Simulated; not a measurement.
**The 1T-SnS2 bilayer (AA) under a gate**

How does the 1T-SnS2 bilayer (AA) take up charge from its gate?

Method: plane-wave DFT, PBE-D3(BJ), built-in PAW.

### Step 1. Set-up

The cell holds 6 atoms: 4 S and 2 Sn. Its edges and angles: a = 3.700 Å, b = 3.700 Å, c = 44.230 Å, α = 90.0°, β = 90.0°, γ = 120.0°. Regions: layer 1: 1T-SnS2, 3 atoms (2 S and 1 Sn); layer 2: 1T-SnS2, 3 atoms (2 S and 1 Sn). Vacuum lies along c.

Structure file:

```cif
data_structure
_symmetry_space_group_name_H-M 'P 1'
_symmetry_Int_Tables_number 1
_cell_length_a 3.7000
_cell_length_b 3.7000
_cell_length_c 44.2303
_cell_angle_alpha 90.000
_cell_angle_beta 90.000
_cell_angle_gamma 120.000
_cell_volume 524.39
loop_
_atom_site_label
_atom_site_type_symbol
_atom_site_fract_x
_atom_site_fract_y
_atom_site_fract_z
_atom_site_occupancy
S1 S 0.66667 0.33333 0.42505 1
Sn2 Sn 0.00000 0.00000 0.44557 1
S3 S 0.33333 0.66667 0.46609 1
S4 S 0.66667 0.33333 0.53391 1
Sn5 Sn 0.00000 0.00000 0.55443 1
S6 S 0.33333 0.66667 0.57495 1
```

### Step 2. Relaxing the slab

The starting cell is a guess, so the in-plane lattice and the atoms are relaxed first, with the slab cut off from its images along the normal.

input.yaml reads:

```yaml
crystal:
  lattice:
    - [3.7, 0.0, 0.0]
    - [-1.85, 3.204293994, 0.0]
    - [0.0, 0.0, 44.2303336865]
  atoms:
    - { symbol: S, position: [0.6666666667, 0.3333333333, 0.4250476637] }
    - { symbol: Sn, position: [0.0, 0.0, 0.4455671432] }
    - { symbol: S, position: [0.3333333333, 0.6666666667, 0.4660866225] }
    - { symbol: S, position: [0.6666666667, 0.3333333333, 0.5339133775] }
    - { symbol: Sn, position: [0.0, 0.0, 0.5544328568] }
    - { symbol: S, position: [0.3333333333, 0.6666666667, 0.5749523363] }
  periodic: [true, true, false]
kpoints:
  mp_grid: { grid: [12, 12, 1] }
hamiltonian:
  xc: pbe
  dispersion: d3bj
scf:
  occupations: { method: fermi_dirac, width: 0.05 }
  convergence: { dr2_threshold: 1.0e-09 }
relax:
  f_tol: 0.004
  max_steps: 90
  cell: {}
output:
  write_potential: true
  write_density: true
  volumetric_format: npy
```

On the command line:

```bash
$ dft run input.yaml --threads 4 --pin off --max-ram 6144MiB --backend cpu --events-out ev --progress --plain --runs-dir out
```

Numbers of over 12 decimals in the logs are rounded to 6 here.

Output:

```text
Warning: relax.cell: scf.convergence.dr2_threshold = 1e-9 eV is looser than the 2.16944839217e-10 eV advised for a relaxation that steers and ends on the stress (1e-10 eV for each atom of the cell: 6, times the square of relax.cell.stress_2d_tol = 0.05 N/m over 16.6 Å (the atoms' height at the walk's start and 5 Å past either face), 3.007e-2 GPa, over a crystal's default 0.05). What an SCF threshold leaves in a stress goes as its square root, and in the free energy as the threshold itself, and one threshold admits the most on a small cell: [figures from the program's tests cut] Set scf.convergence.dr2_threshold to 2.16944839217e-10 eV or tighter. [rest of the remark cut]
Engine: dft, aarch64-unknown-linux-gnu
Pseudopotentials: kind: paw
Pseudopotential: S, paw, valence charge 6, recommended cutoff 420 eV (normal), S.paw
Pseudopotential: Sn, paw, valence charge 14, recommended cutoff 420 eV (normal), Sn.paw
Functional definition: PBE
  parameter kappa = 0.804
  parameter beta = 0.066725
  exchange = pbe_x(kappa = kappa, mu = beta*pi^2/3)
  correlation = pbe_c(beta = beta)
Crystal: 6 atoms, lattice volume = 524.390 Å³
Basis set: ecut = 420 eV, 10287 PW (Γ), exchange–correlation on 50×50×600 points (8 copies of the dense FFT grid, shifted against one another)
Bands: 32, of which v1, the nominal top of the filled ones, is band 26 counted from 1 (25 counted from 0)
Symmetry: 12 space group operations
Space group: P-3m1 (ITA 164), of the structure as read, at distance tolerance 8.1e-5 Å
k-points: 19 of 144
Non-local potential: S, projectors of the file, l = 0: 2, l = 1: 2, l = 2: 2
Non-local potential: Sn, projectors of the file, l = 0: 2, l = 1: 2, l = 2: 2, l = 3: 2
PAW form: soft (Blöchl's): semilocal exchange-correlation on the pseudo side does not see the compensation charge
PAW one-centre angular grid: S, 110 points (default); XC on 64 Gauss nodes
PAW one-centre angular grid: Sn, 590 points (default); XC on 64 Gauss nodes
Initial density: superposition of atomic densities (neutral atoms: chi_scale 0, normalization atom), corrected by the library's trained network
Initial wavefunctions: pseudopotential atomic-orbital guess
Functional: x = pbe(κ = 0.804, μ = 0.219515), c = pbe(β = 0.066725)
SCF iter   1: F=—  HF=-15653.538940 eV  |F-HF|=—  |Δ(HF+E_count)|=         —  Δρ=2.22e-3  dr2=4.23e-2  ethr=1.77e-3  ⟨swp⟩=21.5  Hψ=5969  notcnv=0
preconditioner: auto → Resta (q_TF=auto, 1.856 Å⁻¹)  ε∞=1.5  [insulator: Δε(μ)=1.348 eV  Ē_g=16.508 eV  σ=0.050 eV  W_gap=1.00  n_scr=26 (ndim 8)  ℏωp=11.7 eV  f_vac=0.762  D(μ)=0.00/eV (n_scr^D=0)  ε∞_Penn≈1.5  vacuum switching on, ρ_ref=2.0e-2 e/Å³]
SCF iter   2: F=—  HF=-15653.524928 eV  |F-HF|=—  |Δ(HF+E_count)|=   1.40e-2  Δρ=8.15e-4  dr2=7.94e-3  ethr=8.13e-5  ⟨swp⟩=4.4  Hψ=1757  notcnv=0  defer=28
SCF iter   3: F=—  HF=-15653.524889 eV  |F-HF|=—  |Δ(HF+E_count)|=   3.95e-5  Δρ=4.97e-4  dr2=6.22e-3  ethr=1.53e-5  ⟨swp⟩=3.9  Hψ=1473  notcnv=0  defer=27
SCF iter   4: F=—  HF=-15653.524261 eV  |F-HF|=—  |Δ(HF+E_count)|=   6.28e-4  Δρ=2.41e-4  dr2=2.18e-4  ethr=1.20e-5  ⟨swp⟩=2.9  Hψ=981  notcnv=0  defer=27
SCF iter   5: F=—  HF=-15653.524645 eV  |F-HF|=—  |Δ(HF+E_count)|=   3.84e-4  Δρ=4.96e-5  dr2=1.32e-5  ethr=4.19e-7  ⟨swp⟩=3.7  Hψ=1490  notcnv=0  defer=27
SCF iter   6: F=—  HF=-15653.524641 eV  |F-HF|=—  |Δ(HF+E_count)|=   4.33e-6  Δρ=1.41e-5  dr2=8.63e-7  ethr=2.53e-8  ⟨swp⟩=2.8  Hψ=1341  notcnv=0  defer=27
SCF iter   7: F=—  HF=-15653.524616 eV  |F-HF|=—  |Δ(HF+E_count)|=   2.53e-5  Δρ=3.27e-6  dr2=5.49e-8  ethr=1.66e-9  ⟨swp⟩=3.5  Hψ=1449  notcnv=0  defer=27
SCF iter   8: F=—  HF=-15653.524616 eV  |F-HF|=—  |Δ(HF+E_count)|=   9.40e-8  Δρ=1.06e-6  dr2=6.28e-9  ethr=1.06e-10  ⟨swp⟩=3.1  Hψ=1219  notcnv=0  defer=27
SCF iter   9: F=-15653.524616 eV  HF=-15653.524616 eV  |F-HF|=1.56e-9  |Δ(HF+E_count)|=   1.11e-8  Δρ=2.51e-7  dr2=3.22e-10  ethr=1.92e-12  ⟨swp⟩=13.8  Hψ=5777  notcnv=0
SCF 1 converged in 9 iterations: F = -15653.524616 eV  dr2 = 3.22e-10
  greatest PAW one-centre occupation: 0.994 electrons in one spin orbital (limit 2), on the Sn atom at site 4 (counted from 0), in its partial waves of l = 2
relax step   1: F+E_penalty+E_count = -15653.52461585 eV  Δ(F+E_penalty+E_count) = +0.000e0 eV  max|allowed force component| = 6.120e0 eV/Å  Δτ_max = 0.0000 Å  P = +49.387 N/m  Ω = 524.390 Å³  fix = [c, alpha, beta]  reactions: c +0.000 N/m  (9 SCF iters, accepted)
Crystal: 6 atoms, lattice volume = 542.844 Å³
Basis set: ecut = 420 eV, 10659 PW (Γ), exchange–correlation on 50×50×600 points (8 copies of the dense FFT grid, shifted against one another)
Initial density: handed on by an earlier stage of this run
Initial wavefunctions: those handed on with the density
iter 1 solved again at ethr=6.72e-4 eV; its pass at ethr=3.10e-3 eV (dr2=3.49e-1 eV) is discarded
SCF iter   1: F=—  HF=-15658.130318 eV  |F-HF|=—  |Δ(HF+E_count)|=         —  Δρ=6.37e-3  dr2=3.48e-1  ethr=6.72e-4  ⟨swp⟩=2.3  Hψ=5253  notcnv=0
preconditioner: auto → Resta (q_TF=auto, 1.845 Å⁻¹)  ε∞=1.5  [insulator: Δε(μ)=1.163 eV  Ē_g=15.971 eV  σ=0.050 eV  W_gap=1.00  n_scr=24 (ndim 8)  ℏωp=11.5 eV  f_vac=0.757  D(μ)=0.00/eV (n_scr^D=0)  ε∞_Penn≈1.5  vacuum switching on, ρ_ref=1.8e-2 e/Å³]
SCF iter   2: F=—  HF=-15658.042716 eV  |F-HF|=—  |Δ(HF+E_count)|=   8.76e-2  Δρ=2.72e-3  dr2=2.32e-2  ethr=6.69e-4  ⟨swp⟩=4.7  Hψ=1271  notcnv=0  defer=1
SCF iter   3: F=—  HF=-15658.042826 eV  |F-HF|=—  |Δ(HF+E_count)|=   1.10e-4  Δρ=1.44e-3  dr2=1.24e-2  ethr=4.45e-5  ⟨swp⟩=3.5  Hψ=1436  notcnv=0  defer=8
SCF iter   4: F=—  HF=-15658.043442 eV  |F-HF|=—  |Δ(HF+E_count)|=   6.16e-4  Δρ=7.84e-4  dr2=1.18e-2  ethr=2.38e-5  ⟨swp⟩=3.6  Hψ=1220  notcnv=0  defer=8
SCF iter   5: F=—  HF=-15658.042105 eV  |F-HF|=—  |Δ(HF+E_count)|=   1.34e-3  Δρ=3.19e-4  dr2=1.66e-3  ethr=2.28e-5  ⟨swp⟩=2.5  Hψ=746  notcnv=0  defer=8
SCF iter   6: F=—  HF=-15658.041857 eV  |F-HF|=—  |Δ(HF+E_count)|=   2.48e-4  Δρ=8.35e-5  dr2=1.34e-4  ethr=3.20e-6  ⟨swp⟩=2.9  Hψ=995  notcnv=0  defer=8
SCF iter   7: F=—  HF=-15658.041858 eV  |F-HF|=—  |Δ(HF+E_count)|=   7.60e-7  Δρ=2.33e-5  dr2=7.05e-6  ethr=2.58e-7  ⟨swp⟩=3.1  Hψ=1215  notcnv=0  defer=8
SCF iter   8: F=—  HF=-15658.041906 eV  |F-HF|=—  |Δ(HF+E_count)|=   4.77e-5  Δρ=8.68e-6  dr2=4.89e-7  ethr=1.36e-8  ⟨swp⟩=3.4  Hψ=1459  notcnv=0  defer=8
SCF iter   9: F=—  HF=-15658.041884 eV  |F-HF|=—  |Δ(HF+E_count)|=   2.15e-5  Δρ=1.55e-6  dr2=1.37e-8  ethr=9.40e-10  ⟨swp⟩=3.0  Hψ=1445  notcnv=0  defer=8
[...]
[... from here on, the SCF cycles and remarks between the steps are left out ...]
relax step   4: F+E_penalty+E_count = -15660.33983044 eV  Δ(F+E_penalty+E_count) = -4.817e-1 eV  max|allowed force component| = 3.608e-1 eV/Å  Δτ_max = 0.1922 Å  P = +0.528 N/m  Ω = 533.823 Å³  energy of the carried Pulay correction = -1.472e-3 eV  fix = [c, alpha, beta]  reactions: c +0.000 N/m  (10 SCF iters, accepted)
relax step   5: F+E_penalty+E_count = -15660.48574009 eV  Δ(F+E_penalty+E_count) = -1.459e-1 eV  max|allowed force component| = 1.768e-1 eV/Å  Δτ_max = 0.2000 Å  P = -0.734 N/m  Ω = 528.735 Å³  energy of the carried Pulay correction = -6.812e-4 eV  fix = [c, alpha, beta]  reactions: c -0.000 N/m  (10 SCF iters, accepted)
relax step   6: F+E_penalty+E_count = -15660.54730531 eV  Δ(F+E_penalty+E_count) = -6.157e-2 eV  max|allowed force component| = 1.247e-1 eV/Å  Δτ_max = 0.1946 Å  P = -0.269 N/m  Ω = 517.405 Å³  energy of the carried Pulay correction = +1.107e-3 eV  fix = [c, alpha, beta]  reactions: c -0.000 N/m  (10 SCF iters, accepted)
relax step   7: F+E_penalty+E_count = -15660.55620137 eV  Δ(F+E_penalty+E_count) = -8.896e-3 eV  max|allowed force component| = 1.611e-2 eV/Å  Δτ_max = 0.0760 Å  P = +0.022 N/m  Ω = 515.660 Å³  energy of the carried Pulay correction = +1.386e-3 eV  fix = [c, alpha, beta]  reactions: c +0.000 N/m  (10 SCF iters, accepted)
relax step   8: F+E_penalty+E_count = -15660.55670998 eV  Δ(F+E_penalty+E_count) = -5.086e-4 eV  max|allowed force component| = 5.343e-3 eV/Å  Δτ_max = 0.0211 Å  P = -0.019 N/m  Ω = 515.633 Å³  energy of the carried Pulay correction = +1.390e-3 eV  fix = [c, alpha, beta]  reactions: c -0.000 N/m  (8 SCF iters, accepted)
relax step   9: F+E_penalty+E_count = -15660.55676619 eV  Δ(F+E_penalty+E_count) = -5.621e-5 eV  max|allowed force component| = 7.899e-4 eV/Å  Δτ_max = 0.0051 Å  P = -0.003 N/m  Ω = 515.482 Å³  energy of the carried Pulay correction = +1.414e-3 eV  fix = [c, alpha, beta]  reactions: c -0.000 N/m  (7 SCF iters, accepted)
relax step  10: F+E_penalty+E_count = -15660.55617602 eV  Δ(F+E_penalty+E_count) = +5.902e-4 eV  max|allowed force component| = 7.811e-4 eV/Å  Δτ_max = 0.0000 Å  P = -0.070 N/m  Ω = 515.482 Å³  fix = [c, alpha, beta]  reactions: c -0.000 N/m  stress off target by 6.95e-2 N/m on what of the cell is left free  SCF on the basis re-selected at this cell (its energy is not comparable with the rows above)  (6 SCF iters)
relax step  11: F+E_penalty+E_count = -15660.55622220 eV  Δ(F+E_penalty+E_count) = -4.618e-5 eV  max|allowed force component| = 1.038e-3 eV/Å  Δτ_max = 0.0017 Å  P = -0.014 N/m  Ω = 515.152 Å³  energy of the carried Pulay correction = +2.289e-5 eV  fix = [c, alpha, beta]  reactions: c -0.000 N/m  (6 SCF iters, accepted)
iter 1 solved again at ethr=4.50e-7 eV; its pass at ethr=3.10e-3 eV (dr2=2.34e-4 eV) is discarded
SCF iter   1: F=—  HF=-15660.556207 eV  |F-HF|=—  |Δ(HF+E_count)|=         —  Δρ=1.46e-6  dr2=5.68e-9  ethr=4.50e-7  ⟨swp⟩=5.1  Hψ=7246  notcnv=0
eigensolver tolerance schedule: the retry pair's looser diagonalisation over-reported the residual by 41190.07 of it (diagonalisation noise at an unbounded share of the residual, at the tolerance the schedule requests for it); recorded, not acted on — ethr = c·dr2/N_el stays at c = 1.0e-1
SCF iter   2: F=—  HF=-15660.556195 eV  |F-HF|=—  |Δ(HF+E_count)|=   1.23e-5  Δρ=9.55e-7  dr2=3.04e-9  ethr=1.09e-11  ⟨swp⟩=6.9  Hψ=2860  notcnv=0
SCF iter   3: F=-15660.556195 eV  HF=-15660.556195 eV  |F-HF|=5.48e-10  |Δ(HF+E_count)|=   1.00e-9  Δρ=5.92e-7  dr2=8.95e-10  ethr=1.92e-12  ⟨swp⟩=16.2  Hψ=5951  notcnv=0
SCF 12 converged in 3 iterations: F = -15660.556195 eV  dr2 = 8.95e-10
relax step  12: F+E_penalty+E_count = -15660.55619459 eV  Δ(F+E_penalty+E_count) = +2.761e-5 eV  max|allowed force component| = 1.045e-3 eV/Å  Δτ_max = 0.0000 Å  P = -0.013 N/m  Ω = 515.152 Å³  fix = [c, alpha, beta]  reactions: c -0.000 N/m  stress off target by 1.34e-2 N/m on what of the cell is left free  SCF on the basis re-selected at this cell (its energy is not comparable with the rows above)  (3 SCF iters)
basis re-selected at this cell: Δ(F+E_penalty+E_count) = +2.761e-5 eV, ΔP = +0.000 N/m vs the last step (what re-selecting the basis moved, of the pressure what is left beyond the Pulay correction that the steps carried, after the strain that the cell walked since its last selection, with what the two solves' SCF thresholds leave and, on support functions, any second-order correction that the steps lacked; it is no m [...]
WARN: The output density's exchange-correlation potential varies sharply where the density is thin. Do not read a vacuum level from v_tot or v_xc, or from such a field of the output density. On a cell that repeats whose density bears no net charge and no dipole along the vacuum's axis use v_es (v_loc + v_h of the components); under efield.dipole_correction with no amplitude use v_es + v_field, which holds any externa [...]
SCF converged after 3 iterations
Free energy (F): -15660.556195 eV
Harris-Foulkes:  -15660.556195 eV  (|F-HF|=5.48e-10)
Internal energy: -15660.556195 eV  (E = F + TS)
E sigma→0 (E₀):  -15660.556195 eV
Entropy (-TS):   -0.000000 eV (-0.000 meV/atom)
Fermi energy:    -5.935352 eV
--- Per-component energies (eV) ---
  E_band       = -918.696129
  E_kinetic    = 800.475883
  E_local      = -159771.097048  (includes V_loc(G=0)·N_el)
  E_nonlocal   = 53.963516
  E_hartree    = 79642.449060
  E_xc         = -1149.123310
  E_vxc        = -537.085876  (∫ρ·V_xc dr)
  E_paw        = -10686.448797  (= ΣΔE_a)
  E_vpaw       = -749.851398  (= ΣTr[D̂ρ^β])
  E_aug_tail   = 0.000006  (compensation charges beyond the density's cutoff)
  E_ewald      = 75450.891669
  E_disp       = -1.667172  (pairwise vdW)
  E_smearing   = -0.000000  (= −TS)
  E_closure    = 0.000000  (closes the sum)
  Σ components = -15660.556195   (vs F -15660.556195, Δ=0.00e0)
--- Forces (eV/Å), atoms counted from 1 ---
  atom   1  S      0.00000000    -0.00000000    -0.00104469
  atom   2  Sn     0.00000000     0.00000000    -0.00030117
  atom   3  S     -0.00000000     0.00000000     0.00030020
  atom   4  S     -0.00000000    -0.00000000    -0.00030020
  atom   5  Sn     0.00000000    -0.00000000     0.00030117
  atom   6  S      0.00000000     0.00000000     0.00104469
  max |Σ_I F_I| component: 7.34e-17 eV/Å
--- 2D stress c σ (N/m, compression-positive) ---
       -0.013382       0.000000      -0.000000
        0.000000      -0.013382      -0.000000
       -0.000000      -0.000000      -0.000000
  P = ½ c Tr σ = -0.0134 N/m
--- Band table (eV; the first three rows and the last of 19) ---
  k-point 0: bands = [... 22 lower, -6.9245, -6.9245, -6.8493, -6.8493, -4.5512, -3.9020, -2.9522, -2.9164, ... 2 higher]
  k-point 1: bands = [... 22 lower, -7.1569, -6.9651, -6.8637, -6.7743, -4.1776, -3.7801, -2.5615, -2.5131, ... 2 higher]
  k-point 2: bands = [... 22 lower, -7.6944, -6.9304, -6.8636, -6.7393, -3.9334, -3.7393, -2.1406, -1.9286, ... 2 higher]
  k-point 18: bands = [... 22 lower, -7.7348, -7.7348, -7.1495, -7.1495, -4.4164, -3.8586, -0.9855, -0.9855, ... 2 higher]
  the weakly bound empty levels are not read free of the cell's end (no_gap_told)
--- Relaxed structure (10 steps of the walk, 10 accepted, 2 SCFs on fresh bases) ---
  F+E_penalty+E_count = -15660.55619459 eV   max|allowed force component| = 1.045e-3 eV/Å   (the final SCF, on the basis selected at the relaxed cell)
  cell:  # Å, volume = 515.1515 Å³
    - [3.667263, 0.0, 0]
    - [-1.833632, 3.175943, 0]
    - [0, 0, 44.2303336865]
  atoms:
    - { symbol: S, position: [0.666667, 0.333333, 0.400770] }
    - { symbol: Sn, position: [-9.979956456441352e-18, 0, 0.434288] }
    - { symbol: S, position: [0.333333, 0.666667, 0.467751] }
    - { symbol: S, position: [0.666667, 0.333333, 0.532249] }
    - { symbol: Sn, position: [9.97995645644141e-18, 0, 0.565712] }
    - { symbol: S, position: [0.333333, 0.666667, 0.599230] }
```

The job ended after 80 s (4 threads of Arm Neoverse V1, shared host; peak memory 1 GiB; 5.2 min of CPU time).

Step by step:

```csv
step,energy less that of the first step (eV),largest force component (eV/Å),volume (Å³)
1,0.0000,6.1201,524.39
2,-4.5173,3.4876,542.84
3,-6.3335,1.6442,541.73
4,-6.8152,0.3608,533.82
5,-6.9611,0.1768,528.73
6,-7.0227,0.1247,517.40
7,-7.0316,0.0161,515.66
8,-7.0321,0.0053,515.63
9,-7.0321,0.0008,515.48
10*,-7.0316,0.0008,515.48
11,-7.0316,0.0010,515.15
12*,-7.0316,0.0010,515.15
```

Relaxation steps marked * repeat the geometry before them on a plane-wave basis chosen anew for their cell, so energy and pressure can jump there.

Forces are held to the 12 operations that the run works with; a distortion that breaks them can't arise in this run.

```csv
cell as run,before,after,change
a (Å),3.700,3.667,-0.9 %
b (Å),3.700,3.667,-0.9 %
```

The atoms that moved most (Å, along periodic axes as changes of fractional coordinates times the final cell, across vacuum about the mean position):

```csv
atom,dx,dy,dz,length
S6,0.000,0.000,1.074,1.074
S1,0.000,0.000,-1.074,1.074
Sn5,0.000,0.000,0.499,0.499
Sn2,0.000,0.000,-0.499,0.499
S4,0.000,0.000,-0.074,0.074
S3,0.000,0.000,0.074,0.074
```

The relaxed structure:

```xyz
6
Lattice="3.6673 0.0000 0.0000 -1.8336 3.1759 0.0000 0.0000 0.0000 44.2303" Properties=species:S:1:pos:R:3
S     1.8336    1.0586   17.7262
Sn    0.0000    0.0000   19.2087
S     0.0000    2.1173   20.6888
S     1.8336    1.0586   23.5416
Sn    0.0000    0.0000   25.0216
S     0.0000    2.1173   26.5041
```

The lattice constant a goes from 3.700 to 3.667 Å.

(Continued in part 2 of 3.)

[Logs are printed without paths, hosts, clocks, repeated set-up lines and the standing remarks that a program may print on its own settings, such as how far it seeks lower states.]

[Hosts, paths, dates, database ids (printed as entryN), source tags and the programs' standing remarks are cut or masked in the printed files.]

[Maps of the electrostatic potential energy from the program leave out the sawtooth potential of an applied field or a dipole correction, so their vacuum need not be flat; planar profiles and work functions include it.]
